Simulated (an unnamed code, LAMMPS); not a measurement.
# Molecular dynamics of glassy 58SiO2-21B2O3-11Na2O-11K2O (mol %) (65 atoms), part 2 of 3

Aim: follow glassy 58SiO2-21B2O3-11Na2O-11K2O (mol %) (65 atoms) for a short time with forces from DFT, then look at structure and electrons in the last frame.

unnamed code; Kohn-Sham DFT, PBE, PAW (set soft_2), plane waves.

The cell: 11 Si, 8 B, 4 Na, 4 K and 38 O. The quench rate of 20 K/ps far exceeds what a furnace or splat quench reaches. The network of bonds at the start is that of the classical potential that made the cell. Sampling is at Γ alone, for a cell whose shortest periodic width is 10 Å.

So far. Step 3 (Single point at the start): The r.m.s. force component of 1.2 eV/Å and the pressure of -2.3 GPa set the starting point.

### 4. Dynamics started at 300 K

Without a thermostat the total energy must stay constant, which tests forces and time step. The time step is 1.0 fs.

The input, input.yaml:

```yaml
crystal:
  lattice:
    - [9.63941, 0.0, 0.0]
    - [0.0, 9.63941, 0.0]
    - [0.0, 0.0, 9.63941]
  atoms:
    [... the 65 atom lines of step 3 ...]
kpoints:
  mp_grid: { grid: [1, 1, 1] }
hamiltonian:
  xc: pbe
scf:
  occupations: { method: fixed }
output:
  forces: true
  stress: true
md:
  timestep: 1.0
  n_steps: 652
  ensemble: nve
  temperature: 300
  initial_velocities: maxwell_boltzmann
  seed: 8467
```

Started as:

```
> dft run input.yaml --threads 4 --pin off --max-ram 8192MiB --backend cpu --events-out ev --progress --plain --runs-dir out
```

Numbers of over 12 decimals in the logs are rounded to 6 here.

What it wrote:

```text
Warning: md: disabling space-group detection — thermal motion breaks the input geometry's symmetry, so no spatial operation reduces the k-mesh or symmetrises the density; time reversal is kept, so that k and −k are solved as one point where they differ and the mesh holds both, and exact exchange and, on two spinor components, a DFT+U term hold to it where the run has them: [...]
Warning: output.stress: scf.convergence.dr2_threshold = 6.5e-8 eV (the default of an md: trajectory) is looser than the 6.5e-9 eV advised for a printed stress (1e-10 eV for each atom of the cell: 65). What an SCF threshold leaves in a stress goes as its square root, and in the free energy as the threshold itself, and one threshold admits the most on a small cell: [...]
[...]
Crystal: 65 atoms, lattice volume = 895.677 Å³
Basis set: ecut = 420 eV, 17461 PW (Γ), exchange–correlation on 144×144×144 points (8 copies of the dense FFT grid, shifted against one another)
Bands: 249, of which v1, the nominal top of the filled ones, is band 184 counted from 1 (183 counted from 0)
Symmetry: 1 space group operations
k-points: 1
[...]
SCF iter   1: F=—  HF=-41959.078069 eV  |F-HF|=—  |Δ(HF+E_count)|=         —  Δρ=3.09e-3  dr2=1.55e-1  ethr=1.77e-3  ⟨swp⟩=6.0  Hψ=813  notcnv=0  defer=63
[...]
SCF iter  10: F=-41959.050096 eV  HF=-41959.050096 eV  |F-HF|=2.01e-8  |Δ(HF+E_count)|=   8.20e-8  Δρ=2.43e-6  dr2=4.64e-8  ethr=1.77e-11  ⟨swp⟩=5.0  Hψ=753  notcnv=0
SCF 1 converged in 10 iterations: F = -41959.050096 eV  dr2 = 4.64e-8
[...]
md step     0: t =     0.00 fs  T =   300.0 K  F+E_penalty+E_count = -41959.05009634 eV  E_kin = 2.481792 eV  conserved = -41956.56830436 eV  P_inst = -1.9538 GPa  (10 SCF iters)
[... from here on, the SCF cycles and remarks between the steps are left out ...]
md step     1: t =     1.00 fs  T =   309.2 K  F+E_penalty+E_count = -41959.12640735 eV  E_kin = 2.557667 eV  conserved = -41956.56874021 eV  P_inst = -1.9564 GPa  (8 SCF iters)
md step     2: t =     2.00 fs  T =   328.8 K  F+E_penalty+E_count = -41959.28981927 eV  E_kin = 2.719917 eV  conserved = -41956.56990224 eV  P_inst = -1.9667 GPa  (8 SCF iters)
md step     3: t =     3.00 fs  T =   356.6 K  F+E_penalty+E_count = -41959.52194095 eV  E_kin = 2.950331 eV  conserved = -41956.57160987 eV  P_inst = -1.9826 GPa  (8 SCF iters)
md step     4: t =     4.00 fs  T =   389.5 K  F+E_penalty+E_count = -41959.79563039 eV  E_kin = 3.222007 eV  conserved = -41956.57362342 eV  P_inst = -2.0008 GPa  (8 SCF iters)
md step     5: t =     5.00 fs  T =   423.5 K  F+E_penalty+E_count = -41960.07887029 eV  E_kin = 3.503207 eV  conserved = -41956.57566323 eV  P_inst = -2.0182 GPa  (4 SCF iters)
md step     6: t =     6.00 fs  T =   454.7 K  F+E_penalty+E_count = -41960.33928809 eV  E_kin = 3.761859 eV  conserved = -41956.57742929 eV  P_inst = -2.0326 GPa  (4 SCF iters)
md step     7: t =     7.00 fs  T =   479.9 K  F+E_penalty+E_count = -41960.54896994 eV  E_kin = 3.970330 eV  conserved = -41956.57863972 eV  P_inst = -2.0437 GPa  (4 SCF iters)
md step     8: t =     8.00 fs  T =   496.8 K  F+E_penalty+E_count = -41960.68889946 eV  E_kin = 4.109797 eV  conserved = -41956.57910200 eV  P_inst = -2.0536 GPa  (4 SCF iters)
md step     9: t =     9.00 fs  T =   504.4 K  F+E_penalty+E_count = -41960.75188613 eV  E_kin = 4.173087 eV  conserved = -41956.57879926 eV  P_inst = -2.0670 GPa  (4 SCF iters)
md step    10: t =    10.00 fs  T =   503.4 K  F+E_penalty+E_count = -41960.74274967 eV  E_kin = 4.164828 eV  conserved = -41956.57792183 eV  P_inst = -2.0905 GPa  (9 SCF iters)
md step    11: t =    11.00 fs  T =   495.4 K  F+E_penalty+E_count = -41960.67538920 eV  E_kin = 4.098609 eV  conserved = -41956.57678039 eV  P_inst = -2.1309 GPa  (4 SCF iters)
md step    12: t =    12.00 fs  T =   482.6 K  F+E_penalty+E_count = -41960.56804091 eV  E_kin = 3.992405 eV  conserved = -41956.57563591 eV  P_inst = -2.1938 GPa  (3 SCF iters)
md step    13: t =    13.00 fs  T =   467.2 K  F+E_penalty+E_count = -41960.43922841 eV  E_kin = 3.864652 eV  conserved = -41956.57457676 eV  P_inst = -2.2823 GPa  (4 SCF iters)
md step    14: t =    14.00 fs  T =   451.2 K  F+E_penalty+E_count = -41960.30615018 eV  E_kin = 3.732581 eV  conserved = -41956.57356881 eV  P_inst = -2.3967 GPa  (4 SCF iters)
md step    15: t =    15.00 fs  T =   436.6 K  F+E_penalty+E_count = -41960.18484645 eV  E_kin = 3.612224 eV  conserved = -41956.57262262 eV  P_inst = -2.5349 GPa  (4 SCF iters)
md step    16: t =    16.00 fs  T =   425.3 K  F+E_penalty+E_count = -41960.08988347 eV  E_kin = 3.518000 eV  conserved = -41956.57188362 eV  P_inst = -2.6931 GPa  (4 SCF iters)
md step    17: t =    17.00 fs  T =   418.3 K  F+E_penalty+E_count = -41960.03223581 eV  E_kin = 3.460686 eV  conserved = -41956.57154996 eV  P_inst = -2.8658 GPa  (3 SCF iters)
md step    18: t =    18.00 fs  T =   416.4 K  F+E_penalty+E_count = -41960.01649581 eV  E_kin = 3.444789 eV  conserved = -41956.57170723 eV  P_inst = -3.0459 GPa  (4 SCF iters)
md step    19: t =    19.00 fs  T =   419.1 K  F+E_penalty+E_count = -41960.03969481 eV  E_kin = 3.467442 eV  conserved = -41956.57225305 eV  P_inst = -3.2256 GPa  (4 SCF iters)
md step    20: t =    20.00 fs  T =   425.5 K  F+E_penalty+E_count = -41960.09283316 eV  E_kin = 3.519869 eV  conserved = -41956.57296429 eV  P_inst = -3.3965 GPa  (8 SCF iters)
md step    21: t =    21.00 fs  T =   434.0 K  F+E_penalty+E_count = -41960.16422892 eV  E_kin = 3.590609 eV  conserved = -41956.57362011 eV  P_inst = -3.5508 GPa  (4 SCF iters)
md step    22: t =    22.00 fs  T =   443.5 K  F+E_penalty+E_count = -41960.24287306 eV  E_kin = 3.668780 eV  conserved = -41956.57409258 eV  P_inst = -3.6824 GPa  (4 SCF iters)
md step    23: t =    23.00 fs  T =   452.8 K  F+E_penalty+E_count = -41960.32050257 eV  E_kin = 3.746146 eV  conserved = -41956.57435624 eV  P_inst = -3.7868 GPa  (4 SCF iters)
[...]
md step   645: t =   645.00 fs  T =   566.6 K  F+E_penalty+E_count = -41961.26336530 eV  E_kin = 4.687398 eV  conserved = -41956.57596740 eV  P_inst = 0.9215 GPa  (4 SCF iters)
md step   646: t =   646.00 fs  T =   562.7 K  F+E_penalty+E_count = -41961.23009763 eV  E_kin = 4.654911 eV  conserved = -41956.57518694 eV  P_inst = 1.0123 GPa  (4 SCF iters)
md step   647: t =   647.00 fs  T =   557.5 K  F+E_penalty+E_count = -41961.18645436 eV  E_kin = 4.612319 eV  conserved = -41956.57413573 eV  P_inst = 1.0955 GPa  (4 SCF iters)
md step   648: t =   648.00 fs  T =   553.0 K  F+E_penalty+E_count = -41961.14810143 eV  E_kin = 4.574889 eV  conserved = -41956.57321207 eV  P_inst = 1.1660 GPa  (4 SCF iters)
md step   649: t =   649.00 fs  T =   550.7 K  F+E_penalty+E_count = -41961.12891158 eV  E_kin = 4.556142 eV  conserved = -41956.57277007 eV  P_inst = 1.2190 GPa  (3 SCF iters)
md step   650: t =   650.00 fs  T =   551.5 K  F+E_penalty+E_count = -41961.13565745 eV  E_kin = 4.562688 eV  conserved = -41956.57296970 eV  P_inst = 1.2516 GPa  (9 SCF iters)
md step   651: t =   651.00 fs  T =   555.1 K  F+E_penalty+E_count = -41961.16557775 eV  E_kin = 4.591865 eV  conserved = -41956.57371253 eV  P_inst = 1.2637 GPa  (4 SCF iters)
md step   652: t =   652.00 fs  T =   560.0 K  F+E_penalty+E_count = -41961.20778232 eV  E_kin = 4.633077 eV  conserved = -41956.57470521 eV  P_inst = 1.2578 GPa  (8 SCF iters)
SCF converged after 8 iterations
Free energy (F): -41961.207782 eV
[...]
Internal energy: -41961.207782 eV  (E = F + TS)
E sigma→0 (E₀):  -41961.207782 eV
Fermi energy:    2.973867 eV
[...]
--- Forces (eV/Å), atoms counted from 1 ---
  atom   1  Si    -0.71953028    -0.90916647    -0.78241100
  atom   2  Si     0.29294615    -1.49975648     1.19609411
  atom   3  Si     1.90086482     0.15203224    -0.39663353
  atom   4  Si    -0.58941430    -0.06461259    -0.60960543
  atom   5  Si    -2.27818355     1.33669550    -0.83692695
  atom   6  Si     2.16012298     1.92778259     0.37898760
  atom   7  Si     3.72143387     1.95390215    -0.14899085
  atom   8  Si     2.36902614    -1.61756574    -1.36424378
  atom   9  Si    -0.61819536     1.04537543    -0.83348314
  atom  10  Si    -2.65027802     1.17819135    -0.37067134
  atom  11  Si    -2.51703085     0.87526969     0.89187285
  atom  12  B      0.66643069    -1.26899024    -1.56084019
  atom  13  B      1.91478436    -1.45033039     1.22781735
  atom  14  B     -0.98336279    -0.68083026     1.41221115
[...]
atom  64  O      0.28382789    -0.18845786    -0.43299857
  atom  65  O      0.35651237    -0.07971833     0.53816248
  max |Σ_I F_I| component: 9.60e-5 eV/Å
--- Stress (GPa, compression-positive) ---
        1.586608       0.085289       0.240378
        0.085293      -2.508383       1.648727
        0.240379       1.648732       3.011862
  P = ⅓ Tr σ = 0.6967 GPa (6.967 kbar)
--- MD trajectory: 652 steps, t = 0.0 → 652.0 fs ---
  final state: T = 560.0 K   F+E_penalty+E_count = -41961.20778232 eV   E_kin = 4.633077 eV
  conserved energy: peak-to-peak 1.184e-2 eV (1.822e-4 eV/atom) over 652.0 fs
```

Run time: 32 min. Hardware: 4 threads of Arm Neoverse V2, shared host; peak memory 1.1 GiB; 2 h of CPU time.

The program notes that the SCF threshold is loose for the stress and it switched symmetry off.

The trajectory, sampled:

```csv
time (fs),T (K),potential (meV/atom),conserved (meV/atom)
0.0,300,0.0,0.00
43.0,614,-40.0,-0.14
87.0,553,-32.3,-0.04
130.0,598,-38.0,-0.08
174.0,598,-38.0,-0.14
217.0,607,-39.2,-0.09
261.0,585,-36.3,-0.10
304.0,605,-39.0,-0.10
348.0,612,-39.9,-0.12
391.0,520,-28.0,-0.09
435.0,542,-30.8,-0.08
478.0,658,-45.8,-0.18
522.0,555,-32.6,-0.08
565.0,501,-25.6,-0.09
609.0,546,-31.5,-0.12
652.0,560,-33.2,-0.10
```

Mean square displacement from the first frame to the last: Si 0.063 Å², B 0.21 Å², Na 1.4 Å², K 1.3 Å², O 0.18 Å².

Mean square displacement against time lag:

```csv
time lag (fs),B (Å²),K (Å²),Na (Å²),O (Å²),Si (Å²)
1,1.2e-4,4.6e-5,1.2e-4,8.0e-5,4.4e-5
14,0.0152,0.00904,0.0236,0.0133,0.00697
28,0.0240,0.0357,0.0915,0.0381,0.0172
55,0.0415,0.130,0.309,0.0872,0.0343
68,0.0524,0.191,0.431,0.106,0.0413
82,0.0582,0.264,0.560,0.123,0.0474
95,0.0639,0.335,0.667,0.136,0.0523
109,0.0684,0.414,0.760,0.148,0.0570
136,0.0756,0.562,0.860,0.165,0.0658
149,0.0747,0.627,0.873,0.171,0.0696
163,0.0786,0.694,0.864,0.178,0.0738
177,0.0808,0.757,0.836,0.185,0.0771
190,0.0783,0.814,0.798,0.190,0.0791
217,0.0830,0.934,0.697,0.199,0.0831
231,0.0833,0.998,0.642,0.204,0.0845
244,0.0845,1.06,0.595,0.206,0.0849
258,0.0885,1.12,0.549,0.206,0.0839
271,0.0904,1.18,0.515,0.202,0.0821
298,0.0886,1.31,0.471,0.190,0.0755
312,0.0870,1.37,0.467,0.183,0.0720
326,0.0841,1.44,0.479,0.176,0.0680
```

Over the second half of 652 fs the temperature averages 564 K with swings of 39 K r.m.s. The conserved energy stays within 0.18 meV/atom, peak to peak. From first frame to last Na has the largest mean square displacement, 1.4 Å² at the end; the farthest move is 1.68 Å. The mean temperature of 564 K lies well off the 300 K of the input: without a thermostat, the energy that the start releases heats the cell. The run spans 0.65 ps, too short for its means to be equilibrium values.

### 5. Local order late in the run

The g(r) is a mean over the second half; what follows it is taken at the last frame.

Bonds before and after, by the cutoffs listed below:

```csv
pair,bonds before,bonds after,mean before (Å),mean after (Å),spread before (Å),spread after (Å)
O-Si,44,44,1.638,1.640,0.029,0.048
O-B,29,28,1.455,1.452,0.052,0.100
O-K,19,23,3.139,2.956,0.126,0.226
```

Density 2.32 g/cm³, 13.78 Å³ an atom.

Mean of 14 frames. g(r), total and by pair (bins of 0.2 Å):

```csv
r (Å),total,O-O,O-Si,O-B,O-K,O-Na,Si-Si
1.20,0.02,0.00,0.00,0.15,0.00,0.00,0.00
1.40,1.71,0.00,0.00,11.94,0.00,0.00,0.00
1.60,2.89,0.00,12.11,3.46,0.00,0.00,0.00
1.80,0.36,0.00,1.73,0.13,0.00,0.00,0.00
2.00,0.03,0.00,0.02,0.00,0.00,0.44,0.00
2.20,0.29,0.32,0.00,0.00,0.00,2.54,0.00
2.40,0.97,2.33,0.00,0.00,0.32,1.93,0.00
2.60,1.35,3.07,0.00,0.00,1.13,1.46,0.00
2.80,1.21,2.00,0.01,0.18,1.69,1.02,0.42
3.00,0.85,0.52,0.33,0.77,1.38,0.91,3.35
3.20,0.98,0.66,0.78,1.47,1.21,0.92,3.54
3.40,0.94,0.73,1.19,1.19,0.99,0.77,0.11
3.60,1.03,0.69,1.40,1.35,0.96,0.78,0.00
3.80,1.15,0.76,1.77,1.67,0.97,0.75,0.46
4.00,1.21,0.67,1.88,1.73,0.97,1.21,1.29
4.20,1.08,0.79,1.68,1.05,1.11,0.84,0.72
4.40,0.98,1.02,0.96,0.81,0.82,1.11,1.41
4.60,0.99,1.34,0.59,0.69,0.85,1.07,1.27
```

Bonds by pair of elements; cutoffs follow the first minimum of g(r), held within bounds set by covalent radii, and pairs that aren't listed don't count as bonded:

```
pair A-B  cutoff (Å)  bonds  mean length (Å)  spread (Å)  shortest (Å)  B about A  A about B
    O-Si        2.16     44             1.64       0.048          1.52       1.16          4
     O-B        1.83     28             1.45         0.1          1.32      0.737        3.5
     O-K        3.48     23             2.96       0.226          2.57      0.605       5.75
    O-Na        2.77     17             2.35        0.15          2.04      0.447       4.25
```

The cutoff for O-Na falls short of the minimum of g(r), so counts run low and odd coordinations can be artefacts.

How many atoms have how many bonded neighbours:

```csv
element,mean,2,3,4,5,6,8
B,3.5,0,4,4,0,0,0
K,5.75,0,0,1,1,1,1
Na,4.25,1,0,1,1,1,0
O,2.95,12,17,8,1,0,0
Si,4,0,0,11,0,0,0
```

Bond angles, per cent of each kind in bins of 5°:

```
angle (°)  O-Si-O  O-K-O  O-B-O  O-Na-O  K-O-Si
    40–45     0.0    1.7    0.0     0.0     0.0
    45–50     0.0    3.4    0.0     0.0     0.0
    50–55     0.0   13.6    0.0     0.0     0.0
    55–60     0.0    3.4    0.0     6.2     0.0
    60–65     0.0    0.0    0.0     9.4     0.0
    65–70     0.0    3.4    0.0     6.2     0.0
    70–75     0.0    5.1    0.0     6.2     0.0
    75–80     0.0    3.4    0.0     9.4     0.0
    80–85     0.0    5.1    0.0     3.1     0.0
    85–90     0.0    5.1    0.0     0.0     7.7
    90–95     1.5    5.1    0.0     0.0    11.5
   95–100    15.2    8.5    5.6     9.4    15.4
  100–105    10.6    1.7   19.4     9.4    15.4
  105–110    28.8    5.1    8.3     6.2     7.7
  110–115    24.2    5.1   22.2     0.0     3.9
  115–120    10.6    3.4   25.0     6.2     7.7
  120–125     6.1    0.0   13.9     6.2     7.7
  125–130     1.5    6.8    5.6     6.2    15.4
  130–135     0.0    5.1    0.0     3.1     0.0
  135–140     1.5    1.7    0.0     9.4     3.9
  140–145     0.0    5.1    0.0     0.0     3.9
  145–150     0.0    1.7    0.0     3.1     0.0
  150–155     0.0    1.7    0.0     0.0     0.0
  155–160     0.0    0.0    0.0     0.0     0.0
  160–165     0.0    0.0    0.0     0.0     0.0
  165–170     0.0    3.4    0.0     0.0     0.0
  170–175     0.0    1.7    0.0     0.0     0.0
```

Bond angles (no mean is given where the spread exceeds 20°):

```csv
angle,count,mean (°),spread (°)
O-Si-O,66,109,7.9
O-K-O,59,-,-
O-B-O,36,113,8.1
O-Na-O,32,-,-
K-O-Si,26,109,15.8
```

Oxygen atoms by the number of network formers (Si, P, Ge, B, Al, As, Ga) bound to them:

```
network formers bound to O  O atoms  per cent
                         0        0         0
                         1        4      10.5
                         2       34      89.5
```

Network units: each former by its oxygen neighbours and how many of them bridge to another former:

| former | O neighbours | bridging O | atoms |
| --- | --- | --- | --- |
| Si | 4 | 3 | 3 |
| Si | 4 | 4 | 8 |
| B | 3 | 2 | 1 |
| B | 3 | 3 | 3 |
| B | 4 | 4 | 4 |

Bond length by coordination (bonds to H left out):

```
element  coordination  atoms  mean bond length (Å)
      B             3      4                  1.38
      B             4      4                  1.51
      K             4      1                  2.93
      K             5      1                  2.94
      K             6      1                  2.92
      K             8      1                  3.00
     Na             2      1                  2.21
     Na             4      1                   2.3
     Na             5      1                  2.40
     Na             6      1                  2.38
      O             2     12                  1.52
      O             3     17                  2.02
      O             4      8                  2.15
      O             5      1                  2.44
```

Rings of the network by King's shortest-path rule, up to 12 atoms, one path for each pair of neighbours; H, halogens, alkali and alkaline-earth atoms are left out, and the last column divides by all other atoms, bonded or not:

```
ring size (atoms)  rings  per network atom
                8      2             0.035
               10      4              0.07
               12     15             0.263
```

First main peaks of g(r), for some of the pairs, lie near 2.6 Å (O-O), 1.6 Å (O-Si), 1.4 Å (O-B), 2.8 Å (O-K), 2.3 Å (O-Na) and 3.1 Å (Si-Si). The O-Si-O angle averages 109° with a spread of 8°. 90 % of the oxygens bridge two formers (Si and B) and 10 % are non-bridging. The commonest Si unit has 4 oxygens, 4 of them shared with other formers (8 of 11 atoms). Rings of 12 atoms are the most common (71 % of those counted); sizes run from 8 to 12, where the search stops.

(Continued in part 3 of 3.)

[Logs are printed without paths, hosts, clocks, repeated set-up lines and the standing remarks that a program may print on its own settings, such as how far it seeks lower states.]

[Hosts, paths, dates, database ids (printed as entryN), source tags and the programs' standing remarks are cut or masked in the printed files.]
